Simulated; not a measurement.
# One crystal, many levels of theory: SnSe2/SnSe2 (1T bilayer)

Wanted: a ladder of band gaps for SnSe2/SnSe2 (1T bilayer), cheapest first.

Method: density functionals, hybrids and G0W0, plane waves, PAW.

### Step 1. The starting structure

The cell holds 6 atoms: 2 Sn and 4 Se. Cell: a = 3.824 Å, b = 3.824 Å, c = 43.500 Å, α = 90.0°, β = 90.0°, γ = 120.0°. Regions: layer 1 (SnSe2), 3 atoms (1 Sn and 2 Se); layer 2 (SnSe2), 3 atoms (1 Sn and 2 Se). Vacuum lies along c.

The structure was relaxed with PBE-D3(BJ). At the settings of the band run the largest force is still 0.09 eV/Å. The runs that relaxed it are not among those shown. The Coulomb interaction is cut off across the vacuum.

### Step 2. PBE on the 6×6×1 mesh

The cheap functional maps the bands first; the places of the edges decide which points the dearer methods must see.

This step: DFT, PBE, plane waves, PAW; PAW set soft_1.

File input.yaml:

```yaml
crystal:
  lattice:
    - [3.8236047219, 0.0, 0.0]
    - [-1.9118023609, 3.3113388232, 0.0]
    - [0.0, 0.0, 43.5]
  atoms:
    - { symbol: Sn, position: [0.0, 0.0, 0.4203222531] }
    - { symbol: Se, position: [0.3333333333, 0.6666666667, 0.4571002177] }
    - { symbol: Se, position: [0.6666666667, 0.3333333333, 0.3835456328] }
    - { symbol: Sn, position: [0.0, 0.0, 0.5796777469] }
    - { symbol: Se, position: [0.6666666667, 0.3333333333, 0.6164543672] }
    - { symbol: Se, position: [0.3333333333, 0.6666666667, 0.5428997823] }
  periodic: [true, true, false]
kpoints:
  mp_grid: { grid: [6, 6, 1] }
  band_path:
    path:
      - [0, 0, 0]
      - [0.5, 0, 0]
      - [0.3333333333333, 0.3333333333333, 0]
      - [0, 0, 0]
    npoints: 10
hamiltonian:
  xc: pbe
  pseudopotentials: { kind: paw, paw: { folder: soft_1 } }
scf:
  occupations: { method: fermi_dirac, width: 0.02 }
  n_extra_bands: 6
output:
  eigenvalues: true
  forces: true
  stress: true
  write_density: true
  write_potential: true
  elf: true
  volumetric_format: npy
```

Command:

```bash
$ dft run input.yaml --threads 4 --pin off --max-ram 17510MiB --backend cpu --events-out ev --progress --plain --runs-dir out
```

Numbers of over 12 decimals in the logs are rounded to 6 here.

What it wrote:

```text
scf.n_extra_bands = 6 over 46 filled bands (N_el = 92.0): the run solves 52 bands
Engine: dft, x86_64-unknown-linux-gnu
Pseudopotentials: kind: paw
Pseudopotential: Sn, paw, valence charge 14, recommended cutoff 420 eV (normal), soft_1/Sn.paw
Pseudopotential: Se, paw, valence charge 16, recommended cutoff 420 eV (normal), soft_1/Se.paw
Functional definition: PBE
  parameter kappa = 0.804
  parameter beta = 0.066725
  exchange = pbe_x(kappa = kappa, mu = beta*pi^2/3)
  correlation = pbe_c(beta = beta)
Crystal: 6 atoms, lattice volume = 550.764 Å³
Basis set: ecut = 420 eV, 10753 PW (Γ), exchange–correlation on 54×54×600 points (8 copies of the dense FFT grid, shifted against one another)
Bands: 52, of which v1, the nominal top of the filled ones, is band 46 counted from 1 (45 counted from 0)
Symmetry: 12 space group operations
Space group: P-6m2 (ITA 187), of the structure as read, at distance tolerance 8.2e-5 Å
k-points: 7 of 36 (time reversal used)
Non-local potential: Sn, projectors of the file, l = 0: 2, l = 1: 2, l = 2: 2, l = 3: 1
Non-local potential: Se, projectors of the file, l = 0: 2, l = 1: 2, l = 2: 3, l = 3: 1
PAW form: soft (Blöchl's): semilocal exchange-correlation on the pseudo side does not see the compensation charge
PAW one-centre angular grid: Sn, 590 points (default); XC on 64 Gauss nodes
PAW one-centre angular grid: Se, 590 points (default); XC on 64 Gauss nodes
Initial density: superposition of atomic densities (neutral atoms: chi_scale 0, normalization atom)
Initial wavefunctions: pseudopotential atomic-orbital guess
Functional: x = pbe(κ = 0.804, μ = 0.219515), c = pbe(β = 0.066725)
iter 1 solved again at ethr=2.25e-3 eV; its pass at ethr=3.10e-3 eV (dr2=2.07e0 eV) is discarded
SCF iter   1: F=—  HF=-33927.464652 eV  |F-HF|=—  |Δ(HF+E_count)|=         —  Δρ=1.59e-2  dr2=2.08e0  ethr=2.25e-3  ⟨swp⟩=1.4  Hψ=2380  notcnv=0
preconditioner: auto → Resta (q_TF=auto, 2.025 Å⁻¹)  ε∞=1.6  [insulator: Δε(μ)=0.953 eV  Ē_g=14.672 eV  σ=0.020 eV  W_gap=1.00  n_scr=82 (ndim 8)  ℏωp=11.4 eV  f_vac=0.687  D(μ)=0.00/eV (n_scr^D=0)  ε∞_Penn≈1.6  vacuum switching on, ρ_ref=1.6e-2 e/Å³]
SCF iter   2: F=—  HF=-33926.931950 eV  |F-HF|=—  |Δ(HF+E_count)|=   5.33e-1  Δρ=6.95e-3  dr2=2.79e-1  ethr=2.25e-3  ⟨swp⟩=4.1  Hψ=668  notcnv=0
SCF iter   3: F=—  HF=-33926.900790 eV  |F-HF|=—  |Δ(HF+E_count)|=   3.12e-2  Δρ=3.58e-3  dr2=6.34e-2  ethr=3.03e-4  ⟨swp⟩=3.9  Hψ=665  notcnv=0  defer=10
SCF iter   4: F=—  HF=-33926.901319 eV  |F-HF|=—  |Δ(HF+E_count)|=   5.29e-4  Δρ=1.07e-3  dr2=3.55e-2  ethr=6.89e-5  ⟨swp⟩=4.0  Hψ=592  notcnv=0  defer=10
SCF iter   5: F=—  HF=-33926.903615 eV  |F-HF|=—  |Δ(HF+E_count)|=   2.30e-3  Δρ=9.52e-4  dr2=5.32e-2  ethr=3.86e-5  ⟨swp⟩=4.0  Hψ=563  notcnv=0  defer=10
SCF iter   6: F=—  HF=-33926.899228 eV  |F-HF|=—  |Δ(HF+E_count)|=   4.39e-3  Δρ=3.57e-4  dr2=5.90e-3  ethr=3.86e-5  ⟨swp⟩=3.1  Hψ=499  notcnv=0  defer=10
SCF iter   7: F=—  HF=-33926.898640 eV  |F-HF|=—  |Δ(HF+E_count)|=   5.87e-4  Δρ=9.94e-5  dr2=4.45e-4  ethr=6.42e-6  ⟨swp⟩=2.4  Hψ=512  notcnv=0  defer=10
SCF iter   8: F=—  HF=-33926.898625 eV  |F-HF|=—  |Δ(HF+E_count)|=   1.50e-5  Δρ=1.81e-5  dr2=1.84e-6  ethr=4.84e-7  ⟨swp⟩=2.9  Hψ=500  notcnv=0  defer=10
SCF iter   9: F=—  HF=-33926.898597 eV  |F-HF|=—  |Δ(HF+E_count)|=   2.88e-5  Δρ=1.09e-5  dr2=5.58e-7  ethr=2.00e-9  ⟨swp⟩=3.3  Hψ=836  notcnv=0  defer=10
SCF iter  10: F=—  HF=-33926.898597 eV  |F-HF|=—  |Δ(HF+E_count)|=   1.74e-8  Δρ=4.85e-6  dr2=2.13e-7  ethr=6.06e-10  ⟨swp⟩=3.0  Hψ=763  notcnv=0  defer=10
SCF iter  11: F=-33926.898596 eV  HF=-33926.898596 eV  |F-HF|=3.90e-8  |Δ(HF+E_count)|=   8.47e-8  Δρ=2.22e-6  dr2=3.70e-8  ethr=1.09e-10  ⟨swp⟩=22.3  Hψ=3444  notcnv=0
SCF 1 converged in 11 iterations: F = -33926.898596 eV  dr2 = 3.70e-8
[...]
NSCF: frozen V_eff on 31 k-points
SCF converged after 11 iterations
Free energy (F): -33926.898596 eV
Harris-Foulkes:  -33926.898596 eV  (|F-HF|=3.90e-8)
Internal energy: -33926.898596 eV  (E = F + TS)
E sigma→0 (E₀):  -33926.898596 eV
Entropy (-TS):   -0.000000 eV (-0.000 meV/atom)
Fermi energy:    -5.627624 eV
--- Per-component energies (eV) ---
  E_band       = -2998.165623
  E_kinetic    = 778.887150
  E_local      = -411581.143961  (includes V_loc(G=0)·N_el)
  E_nonlocal   = -1127.318670
  E_hartree    = 205428.735161
  E_xc         = -590.334185
  E_vxc        = -519.862956  (∫ρ·V_xc dr)
  E_paw        = -17263.548732  (= ΣΔE_a)
  E_vpaw       = -1406.226887  (= ΣTr[D̂ρ^β])
  E_aug_tail   = -0.000936  (compensation charges beyond the density's cutoff)
  E_ewald      = 190427.825577
  E_smearing   = -0.000000  (= −TS)
  E_closure    = -0.000000  (closes the sum)
  Σ components = -33926.898596   (vs F -33926.898596, Δ=0.00e0)
--- Forces (eV/Å), atoms counted from 1 ---
  atom   1  Sn    -0.00000000    -0.00000000    -0.02967212
  atom   2  Se    -0.00000000    -0.00000000     0.00235139
  atom   3  Se     0.00000000     0.00000000    -0.09281157
  atom   4  Sn    -0.00000000    -0.00000000     0.02967212
  atom   5  Se     0.00000000     0.00000000     0.09281157
  atom   6  Se    -0.00000000    -0.00000000    -0.00235139
  max |Σ_I F_I| component: 8.67e-18 eV/Å
--- 2D stress c σ (N/m, compression-positive) ---
        2.260369       0.000000       0.000000
        0.000000       2.260369       0.000000
        0.000000       0.000000       0.000000
  P = ½ c Tr σ = 2.2604 N/m
--- Band table (eV; the first three rows and the last of 7) ---
  k-point 0: bands = [... 42 lower, -6.0595, -6.0595, -6.0166, -6.0166, -4.5642, -4.0446, -2.8748, -2.8005, ... 2 higher]
  k-point 1: bands = [... 42 lower, -7.0692, -6.6222, -6.0065, -5.9537, -3.8202, -3.6045, -2.1968, -1.9181, ... 2 higher]
  k-point 2: bands = [... 42 lower, -6.9902, -6.4659, -6.2243, -6.1624, -4.7688, -4.5901, -1.9461, -1.5927, ... 2 higher]
  k-point 6: bands = [... 42 lower, -7.1625, -6.9102, -6.8036, -6.5578, -4.3085, -4.0708, -1.0411, -1.0198, ... 2 higher]
```

It took 9.6 s on 4 threads of AMD EPYC 9R14 (Zen 4), shared host; peak memory 1.5 GiB.

Numbers from this step:

| Quantity | Value |
| --- | --- |
| filled bands | 46 |
| gap | 0.6261 eV |
| valence top at | k = (0.100, 0.000, 0.000) |
| conduction bottom at | M |
| least direct gap | 0.9677 eV |
| cell height | 43.5 Å |
| thickness between outer atoms | 10.13 Å |
| ionisation potential (top face) | 5.943 eV |
| electron affinity (top face) | 5.317 eV |

The gap is indirect, with the least direct gap 0.34 eV higher.

### Step 3. PBE+SOC on the 6×6×1 mesh

The many-body steps leave out spin-orbit coupling, so its effect is taken from a two-component run, with twice the bands.

This step: DFT, PBE with spin-orbit coupling, plane waves, PAW; PAW set soft_1.

input.yaml, the sections that differ from step 2:

```yaml
kpoints:
  mp_grid: { grid: [6, 6, 1] }
  band_path:
    path:
      - [0.0, 0.0, 0.0]
      - [0.5, 0.0, 0.0]
      - [0.3333333333, 0.3333333333, 0.0]
      - [0.1, 0.0, 0.0]
    npoints: 1
hamiltonian:
  xc: pbe
  pseudopotentials: { kind: paw_fr, paw: { folder: soft_1 } }
scf:
  occupations: { method: fermi_dirac, width: 0.02 }
  n_extra_bands: 12
magnetization:
  noncollinear: true
  spin_orbit: true
# crystal, output: as in step 2
```

What it wrote:

```text
[...]
non-collinear run that drives no moment, with spin-orbit: no starting moment large enough to seed its density (crystal.atoms[].spin), no starting occupations that ask for one, no magnetisation constraint and no magnetic field, so the semilocal B_xc is pinned to zero
Crystal: 6 atoms, lattice volume = 550.764 Å³
Basis set: ecut = 420 eV, 10753 PW (Γ), exchange–correlation on 54×54×600 points (8 copies of the dense FFT grid, shifted against one another)
Bands: 104, of which v1, the nominal top of the filled ones, is band 92 counted from 1 (91 counted from 0)
Symmetry: 12 space group operations + 12 with time reversal
[...]
k-points: 7 of 36 (time reversal used)
Projection manifold: j_resolved (fully-relativistic pseudo-atomic orbitals)
[...]
atom   2  Se    -0.00000000    -0.00000000     0.00813805
  atom   3  Se     0.00000000     0.00000000    -0.09812179
  atom   4  Sn    -0.00000000    -0.00000000     0.02952699
  atom   5  Se     0.00000000     0.00000000     0.09812179
  atom   6  Se    -0.00000000    -0.00000000    -0.00813805
  max |Σ_I F_I| component: 1.73e-17 eV/Å
--- 2D stress c σ (N/m, compression-positive) ---
        2.314800       0.000000       0.000000
       -0.000000       2.314800       0.000000
        0.000000       0.000000       0.000000
  P = ½ c Tr σ = 2.3148 N/m
--- Band table (eV; the first three rows and the last of 7) ---
  k-point 0: bands = [... 88 lower, -5.9226, -5.9226, -5.8792, -5.8792, -4.5465, -4.5465, -4.0280, -4.0280, ... 8 higher]
  k-point 1: bands = [... 88 lower, -5.9879, -5.9879, -5.9438, -5.9438, -3.8127, -3.8127, -3.6009, -3.6009, ... 8 higher]
  k-point 2: bands = [... 88 lower, -6.1812, -6.1812, -6.1445, -6.1445, -4.7570, -4.7570, -4.5792, -4.5792, ... 8 higher]
  k-point 6: bands = [... 88 lower, -6.8392, -6.7634, -6.5873, -6.5256, -4.3042, -4.2983, -4.0667, -4.0620, ... 8 higher]
[key lines of the parts left out:]
SCF converged after 9 iterations
Magnetization: |M| = 0.0000 μB,  M = (+0.0000, +0.0000, +0.0000) μB
Free energy (F): -33931.844758 eV
Fermi energy:    -5.596052 eV
```

Elapsed: 40 s, on 4 threads; peak memory 4.1 GiB; 2.6 min of CPU time.

Numbers from this step:

```yaml
gap: 0.5819 eV
valence_top_at: Γ
conduction_bottom_at: M
least_direct_gap: 0.9535 eV
cell_height: 43.5 Å
thickness_between_outer_atoms: 10.13 Å
ionisation_potential_top_face: 5.879 eV
electron_affinity_top_face: 5.297 eV
```

The gap stands −0.04 eV against PBE.

### Step 4. HSE06 on the 6×6×1 mesh

HSE06 mixes in a quarter of exact exchange at short range. Exchange couples all pairs of k points, which makes a full band path dear, so levels are read on the mesh and at chosen points.

This step: DFT, HSE06, plane waves, PAW; PAW set soft_1.

input.yaml, the sections that differ from step 3:

```yaml
hamiltonian:
  xc: hse06
  pseudopotentials: { kind: paw, paw: { folder: soft_1 } }
scf:
  occupations: { method: fixed }
  n_extra_bands: 6
output:
  eigenvalues: true
# crystal, kpoints: as in step 3
# magnetization: removed
```

What it wrote:

```text
[...]
davidson cushion auto → on  (no smearing: the cushion is to keep the highest requested band from converging to the state above it; pin scf.eigensolver.cushion to override)
Crystal: 6 atoms, lattice volume = 550.764 Å³
Basis set: ecut = 420 eV, 10753 PW (Γ)
Bands: 52, of which v1, the nominal top of the filled ones, is band 46 counted from 1 (45 counted from 0)
[... 1 set-up line as in the run before ...]
[...]
k-points: 7 of 36 (time reversal used)
[...]
k-point 0: bands = [... 42 lower, -6.6076, -6.6076, -6.5622, -6.5622, -4.3681, -3.8282, -2.6099, -2.5305, ... 2 higher]
  k-point 1: bands = [... 42 lower, -7.7307, -7.2546, -6.5509, -6.4953, -3.6051, -3.3757, -1.9048, -1.5982, ... 2 higher]
  k-point 2: bands = [... 42 lower, -7.6577, -7.0898, -6.7907, -6.7256, -4.6352, -4.4433, -1.6379, -1.2621, ... 2 higher]
  k-point 6: bands = [... 42 lower, -7.8317, -7.5570, -7.4482, -7.1702, -4.1246, -3.8612, -0.7040, -0.6520, ... 2 higher]
  the weakly bound empty levels are not read free of the cell's end (exact_exchange)
[key lines of the parts left out:]
Free energy (F): -33941.136830 eV
Fermi energy:    -6.495285 eV
```

Run time: 2.8 min. Hardware: 4 threads; peak memory 9.2 GiB; 10 min of CPU time.

Numbers from this step:

| Item | Value |
| --- | --- |
| gap | 1.251 eV |
| valence top at | k = (0.100, 0.000, 0.000) |
| conduction bottom at | M |
| least direct gap | 1.629 eV |
| ionisation potential (top face) | 6.485 eV |
| electron affinity (top face) | 5.233 eV |

The gap stands +0.63 eV against PBE.

### Step 5. G0W0@PBE, 6×6×1 mesh, 812 empty bands, screening to 75 eV, PAW set soft_1 files

G0W0 replaces the xc potential by the self-energy, built once from these orbitals. Only a window of levels is corrected, while the sums run over the empty bands that the input names. This step takes PAW set soft_1 files.

This step: G0W0 on PBE, plane waves, PAW; PAW set soft_1.

input.yaml: that of step 4 with these lines changed.

```diff
@@ -15,11 +15,4 @@
   mp_grid: { grid: [6, 6, 1] }
-  band_path:
-    path:
-      - [0.0, 0.0, 0.0]
-      - [0.5, 0.0, 0.0]
-      - [0.3333333333, 0.3333333333, 0.0]
-      - [0.1, 0.0, 0.0]
-    npoints: 1
 hamiltonian:
-  xc: hse06
+  xc: pbe
   pseudopotentials: { kind: paw, paw: { folder: soft_1 } }
@@ -27,4 +20,8 @@
   occupations: { method: fixed }
-  n_extra_bands: 6
-output:
-  eigenvalues: true
+  convergence: { dr2_threshold: 1.0e-10 }
+gw:
+  n_empty_bands: 812
+  ecut_chi: 75.0
+  qp_bands: [v2, c2]
+  qp_kpoints: band_edges
+  screening: { model: contour_deformation }
```

What it wrote:

```text
[...]
Crystal: 6 atoms, lattice volume = 550.764 Å³
Basis set: ecut = 420 eV, 10753 PW (Γ)
Bands: 56, of which v1, the nominal top of the filled ones, is band 46 counted from 1 (45 counted from 0)
[... 1 set-up line as in the run before ...]
[...]
k-points: 7 of 36 (time reversal used)
[...]
1    48     -3.6043   -11.8143    -3.2200   -15.5369  0.7299    -3.0934    -3.1018  root
[...]
5    45     -6.7111   -16.9165     2.0273   -14.3945  0.6992    -7.2178    -7.2058  root
     5    46     -6.3308   -17.2014     1.8445   -14.8913  0.7129    -6.8054    -6.7963  root
     5    47     -4.4354   -11.2094    -2.9146   -14.5517  0.7376    -4.0026    -4.0077  root
     5    48     -4.2114   -11.5736    -3.0099   -15.0494  0.7320    -3.7388    -3.7456  root
[key lines of the parts left out:]
SCF converged after 13 iterations
Free energy (F): -33926.898542 eV
Fermi energy:    -5.953554 eV
```

Elapsed: 18 min, on 4 threads; peak memory 14 GiB; 71 min of CPU time.

Numbers from this step:

* bands summed: 858
* plane waves in the screening matrix: 823
* G0W0 gap on the mesh: 1.399 eV
* k of the valence top: 0, 0.1667, 0
* k of the conduction bottom: 0, -0.5, 0
* starting gap on the mesh: 0.6366 eV
* least direct G0W0 gap on the computed points: 1.758 eV

The gap on the mesh goes from 0.64 eV to 1.40 eV, a correction of +0.76 eV. Between the two edge states, bare exchange in place of the xc potential would open the gap by 5.04 eV, and correlation takes back 4.28 eV.

### Step 6. All levels together

Times are wall times on 4 threads of AMD EPYC 9R14 (Zen 4), shared host, good to a factor of about two. G0W0 rows are gaps on the mesh, lowered by the amount that the mesh misses the start's edges, a rough step that assumes the same correction there, and left as they are where G0W0 moved an edge. Each GW time includes its own self-consistent start, and the row with a band path holds that path's cost.

| level | mesh | empty bands, cutoff | gap (eV) | least direct gap (eV) | time |
| --- | --- | --- | --- | --- | --- |
| PBE | 6×6×1 | - | 0.63 | 0.97 | 9.6 s |
| PBE+SOC | 6×6×1 | - | 0.58 | 0.95 | 40 s |
| HSE06 | 6×6×1 | - | 1.25 | 1.63 | 2.8 min |
| G0W0@PBE | 6×6×1 | 812, 75 eV | 1.39 | - | 18 min |

### Step 7. Summary of results

- PBE: 0.63 eV
- PBE+SOC: 0.58 eV
- HSE06: 1.25 eV
- G0W0@PBE: 1.39 eV (858 bands)
- how G0W0 is read: gap on the mesh, lowered by the amount that the mesh misses the start's edges, a rough step that assumes the same correction there
- known limits: not at the basis limit; coarse mesh for a sheet; no spin-orbit coupling

The lowest rung within 0.25 eV of G0W0@PBE is HSE06 (1.25 eV). Of the functionals, HSE06 lies nearest G0W0@PBE (−0.14 eV), at 0.15 times its time. Spin-orbit coupling changes the PBE gap by −0.04 eV; only rows marked SOC hold it. Bands and cutoff are finite, so the gap is not at the basis limit. The miss can reach some tenths of an eV and take either sign; the mesh is an error of its own. The mesh in the plane is coarse for a sheet; gap and any exciton binding can still move on denser ones.

[Paths, hosts, dates, memory and timing lines, banners, echoed tables and standing remarks are left out of the program output.]

[Logs are printed without paths, hosts, clocks, repeated set-up lines and the standing remarks that a program may print on its own settings, such as how far it seeks lower states.]

[Runs of the session that timed out or met a known fault of the program may be left out.]

[Cells called generated may have been cut or substituted from an entry of the Crystallography Open Database or the Materials Project.]

[Hosts, paths, dates, database ids (printed as entryN), source tags and the programs' standing remarks are cut or masked in the printed files.]
